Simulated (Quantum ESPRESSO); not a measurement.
# Carriers in Ca2SeO (invented, started as CuAu-ordered zincblende), part 4 of 6

Aim: where do the bands of Ca2SeO (invented, started as CuAu-ordered zincblende) have their extrema, how heavy are electrons and holes, and what Seebeck coefficient follows?

Quantum ESPRESSO 7.5; DFT PBEsol, scalar-relativistic, plane waves, GBRV ultrasoft pseudopotentials.

So far, gap on the ground-state mesh (eV): step 2 (a first look on a coarse mesh) 2.18; step 3 (relaxation) 1.83. The relaxed cell has a = 4.569, c = 3.948 Å (conventional setting).

## (5) Band mesh and path

A mesh of 12×12×14 points at fixed density shows where the extrema lie and feeds the interpolation.

nscf.in reads:

```
 &control
  verbosity = 'high'
    calculation='nscf',
    prefix='x',
    outdir='./tmp',
    pseudo_dir='./pseudo',
 /
 &system
  nbnd = 26
    ibrav=0,
    nat=4,
    ntyp=3,
    ecutwfc=45.0,
    ecutrho=270.0,
    occupations='fixed',
 /
 &electrons
  diago_full_acc = .true.
  diago_thr_init = 1.0d-9
    conv_thr=1.0d-12,
    mixing_beta=0.7,
    electron_maxstep=100,
 /
ATOMIC_SPECIES
 O      15.9990  O.upf
 Se     78.9710  Se.upf
 Ca     40.0780  Ca.upf
CELL_PARAMETERS angstrom
     4.569271636    0.000000000    0.000000000
     0.000000000    4.569271636    0.000000000
     0.000000000    0.000000000    3.947503825
ATOMIC_POSITIONS crystal
 O      0.000000000   0.000000000   0.000000000
 Se     0.500000000   0.500000000   0.500000000
 Ca     0.000000000   0.500000000   0.000000000
 Ca     0.500000000   0.000000000   1.000000000
K_POINTS automatic
 12 12 14 0 0 0
```

Launch:

```bash
OMP_NUM_THREADS=1 mpirun -n 4 pw.x -nk 4 -in nscf.in > nscf.out
```

The program printed:

```text
[banner, memory and clock lines left out]
Program PWSCF v.7.5

     Atomic positions and unit cell read from directory:
     ./tmp/x.save/

     Message from routine setup:
     using ibrav=0 with symmetry is DISCOURAGED, use correct ibrav instead

     G-vector sticks info

     bravais-lattice index     =            0
     lattice parameter (alat)  =       8.6347  a.u.
     unit-cell volume          =     556.1771 (a.u.)^3
     number of atoms/cell      =            4
     number of atomic types    =            3
     number of electrons       =        32.00
     number of Kohn-Sham states=           26
     kinetic-energy cutoff     =      45.0000  Ry
     charge density cutoff     =     270.0000  Ry
     Exchange-correlation= SLA  PW   PSX  PSC
                           (   1   4  10   8   0   0   0)

     celldm(1)=   8.634672  celldm(2)=   0.000000  celldm(3)=   0.000000
     celldm(4)=   0.000000  celldm(5)=   0.000000  celldm(6)=   0.000000

     crystal axes: (cart. coord. in units of alat)
               a(1) = (   1.000000   0.000000   0.000000 )
               a(2) = (   0.000000   1.000000   0.000000 )
               a(3) = (   0.000000   0.000000   0.863924 )

     reciprocal axes: (cart. coord. in units 2 pi/alat)
               b(1) = (  1.000000  0.000000  0.000000 )
               b(2) = (  0.000000  1.000000  0.000000 )
               b(3) = (  0.000000  0.000000  1.157509 )

     PseudoPot. # 1 for O  read from file:
     ./pseudo/O.upf
     Pseudo is Ultrasoft + core correction, Zval =  6.0
     Using radial grid of  737 points,  5 beta functions with:
                l(1) =   0
                l(2) =   0
                l(3) =   1
                l(4) =   1
                l(5) =   2
     Q(r) pseudized with  8 coefficients,  rinner =    0.900   0.900   0.900
                                                       0.900   0.900

     PseudoPot. # 2 for Se read from file:
     ./pseudo/Se.upf
     Pseudo is Ultrasoft + core correction, Zval =  6.0
     Using radial grid of  877 points,  6 beta functions with:
                l(1) =   0
                l(2) =   0
                l(3) =   1
                l(4) =   1
                l(5) =   2
                l(6) =   2
     Q(r) pseudized with  8 coefficients,  rinner =    1.300   1.300   1.300
                                                       1.300   1.300

     PseudoPot. # 3 for Ca read from file:
     ./pseudo/Ca.upf
     Pseudo is Ultrasoft + core correction, Zval = 10.0
     Using radial grid of  845 points,  6 beta functions with:
                l(1) =   0
                l(2) =   0
                l(3) =   1
                l(4) =   1
                l(5) =   2
                l(6) =   2
     Q(r) pseudized with  8 coefficients,  rinner =    1.500   1.500   1.500
                                                       1.500   1.500

     atomic species   valence    mass     pseudopotential
     O                 6.00    15.99900     O ( 1.00)
     Se                6.00    78.97100     Se( 1.00)
     Ca               10.00    40.07800     Ca( 1.00)

     16 Sym. Ops., with inversion, found

   Cartesian axes

     site n.     atom                  positions (alat units)
         1        O      tau(   1) = (   0.0000000   0.0000000   0.0000000  )
         2        Se     tau(   2) = (   0.5000000   0.5000000   0.4319620  )
         3        Ca     tau(   3) = (   0.0000000   0.5000000   0.0000000  )
         4        Ca     tau(   4) = (   0.5000000   0.0000000   0.8639241  )

   Crystallographic axes

     site n.     atom                  positions (cryst. coord.)
         1        O      tau(   1) = (  0.0000000  0.0000000  0.0000000  )
         2        Se     tau(   2) = (  0.5000000  0.5000000  0.5000000  )
         3        Ca     tau(   3) = (  0.0000000  0.5000000  0.0000000  )
         4        Ca     tau(   4) = (  0.5000000  0.0000000  1.0000000  )

     number of k points=   224
                       cart. coord. in units 2pi/alat
        k(    1) = (   0.0000000   0.0000000   0.0000000), wk =   0.0009921
        k(    2) = (   0.0000000   0.0000000   0.0826792), wk =   0.0019841
        k(    3) = (   0.0000000   0.0000000   0.1653584), wk =   0.0019841
        k(    4) = (   0.0000000   0.0000000   0.2480377), wk =   0.0019841
        k(    5) = (   0.0000000   0.0000000   0.3307169), wk =   0.0019841
        k(    6) = (   0.0000000   0.0000000   0.4133961), wk =   0.0019841
        [...]

                       cryst. coord.
        k(    1) = (   0.0000000   0.0000000   0.0000000), wk =   0.0009921
        k(    2) = (   0.0000000   0.0000000   0.0714286), wk =   0.0019841
        k(    3) = (   0.0000000   0.0000000   0.1428571), wk =   0.0019841
        k(    4) = (   0.0000000   0.0000000   0.2142857), wk =   0.0019841
        k(    5) = (   0.0000000   0.0000000   0.2857143), wk =   0.0019841
        k(    6) = (   0.0000000   0.0000000   0.3571429), wk =   0.0019841
        [...]

     Dense  grid:    41667 G-vectors     FFT dimensions: (  45,  45,  40)

     Smooth grid:    22707 G-vectors     FFT dimensions: (  40,  40,  32)

     Dynamical RAM for                 wfc:       1.12 MB

     Dynamical RAM for     wfc (w. buffer):       1.12 MB

     Dynamical RAM for           str. fact:       1.91 MB

     Dynamical RAM for           local pot:       0.00 MB

     Dynamical RAM for          nlocal pot:       2.90 MB

     Dynamical RAM for                qrad:       3.96 MB

     Dynamical RAM for          rho,v,vnew:       3.76 MB

     Dynamical RAM for           G-vectors:       2.56 MB

     Dynamical RAM for          h,s,v(r/c):       0.12 MB

     Dynamical RAM for          <psi|beta>:       0.03 MB

     Dynamical RAM for                 psi:       2.25 MB

     Dynamical RAM for                hpsi:       2.25 MB

     Dynamical RAM for                spsi:       2.25 MB

     Dynamical RAM for      wfcinit/wfcrot:       2.27 MB

     Dynamical RAM for           addusdens:      30.36 MB

     Check: negative core charge=   -0.000002

     The potential is recalculated from file :
     ./tmp/x.save/charge-density

     Starting wfcs are   28 randomized atomic wfcs

     Band Structure Calculation
     Davidson diagonalization with overlap

     Computing kpt #:     1  of    56 on this pool

     Computing kpt #:     2  of    56 on this pool

     Computing kpt #:     3  of    56 on this pool

     Computing kpt #:     4  of    56 on this pool

     Computing kpt #:     5  of    56 on this pool

     Computing kpt #:     6  of    56 on this pool

     Computing kpt #:     7  of    56 on this pool

     Computing kpt #:     8  of    56 on this pool

     Computing kpt #:     9  of    56 on this pool

     Computing kpt #:    10  of    56 on this pool

     Computing kpt #:    11  of    56 on this pool

     Computing kpt #:    12  of    56 on this pool

     Computing kpt #:    13  of    56 on this pool

     Computing kpt #:    14  of    56 on this pool

     Computing kpt #:    15  of    56 on this pool

     Computing kpt #:    16  of    56 on this pool

[...]
c_bands:  1 eigenvalues not converged

[...]
Computing kpt #:    49  of    56 on this pool

     Computing kpt #:    50  of    56 on this pool

     Computing kpt #:    51  of    56 on this pool

     Computing kpt #:    52  of    56 on this pool

     Computing kpt #:    53  of    56 on this pool

     Computing kpt #:    54  of    56 on this pool

     Computing kpt #:    55  of    56 on this pool

     Computing kpt #:    56  of    56 on this pool

     ethr =  1.00E-09,  avg # of iterations = 53.2

     End of band structure calculation

          k = 0.0000 0.0000 0.0000 (  2771 PWs)   bands (ev):

   -32.6417 -32.5293 -14.0132 -14.0132 -13.7907 -13.6720 -13.4891 -13.4891
    -9.0511  -5.5488   4.8373   4.8373   5.4087   6.0667   6.0667   6.2705
     8.0994   9.3598   9.4801   9.7757  10.6845  10.6845  13.1022  13.1022
    13.6329  13.6404

          k = 0.0000 0.0000 0.0827 (  2808 PWs)   bands (ev):

   -32.6414 -32.5291 -14.0124 -14.0124 -13.7969 -13.6754 -13.4888 -13.4888
    -9.0491  -5.5255   4.8280   4.8280   5.1877   6.0379   6.0379   6.1401
     8.3372   9.3758   9.7143   9.8556  10.7699  10.7699  13.0518  13.0518
    13.6357  13.6572

          k = 0.0000 0.0000 0.1654 (  2824 PWs)   bands (ev):

   -32.6407 -32.5285 -14.0101 -14.0101 -13.8142 -13.6849 -13.4880 -13.4880
    -9.0435  -5.4589   4.6418   4.8001   4.8001   5.9274   5.9637   5.9637
     8.8197   9.4217  10.0926  10.3423  11.0094  11.0094  12.9251  12.9251
    13.6439  13.7058

          k = 0.0000 0.0000 0.2480 (  2816 PWs)   bands (ev):

   -32.6396 -32.5277 -14.0068 -14.0068 -13.8389 -13.6986 -13.4868 -13.4868
    -9.0354  -5.3594   4.0051   4.7549   4.7549   5.7274   5.8723   5.8723
     9.3841   9.4903  10.4799  11.1597  11.3539  11.3539  12.7866  12.7866
    13.6557  13.7816

     [... levels at further points cut ...]
          k =-0.5000-0.5000-0.5788 (  2856 PWs)   bands (ev):

   -32.5782 -32.5782 -14.2900 -14.1799 -13.8085 -13.8085 -13.6233 -13.2845
    -8.0060  -5.1777   3.8098   4.1025   4.1025   4.6316   4.7293   4.7293
     9.7942   9.7942  11.3173  11.8740  12.1282  13.1972  13.1972  13.2485
    14.4724  14.4724

     highest occupied, lowest unoccupied level (ev):     6.2705    8.0994

     XML data file, pseudopotentials, collected wavefunctions
```

Elapsed: 80 s, on 4 MPI ranks of Arm Neoverse V1, shared host; peak memory 0.09 GiB.

Numbers from this step:

```yaml
gap_on_the_band_mesh: 1.829 eV
```

[end of part 4 of 6]

[Launcher and loader lines and one remark on files are left out of these logs.]

[Logs are printed without paths, hosts, clocks, repeated set-up lines and the standing remarks that a program may print on its own settings, such as how far it seeks lower states.]

[Hosts, paths, dates, database ids (printed as entryN), source tags and the programs' standing remarks are cut or masked in the printed files.]
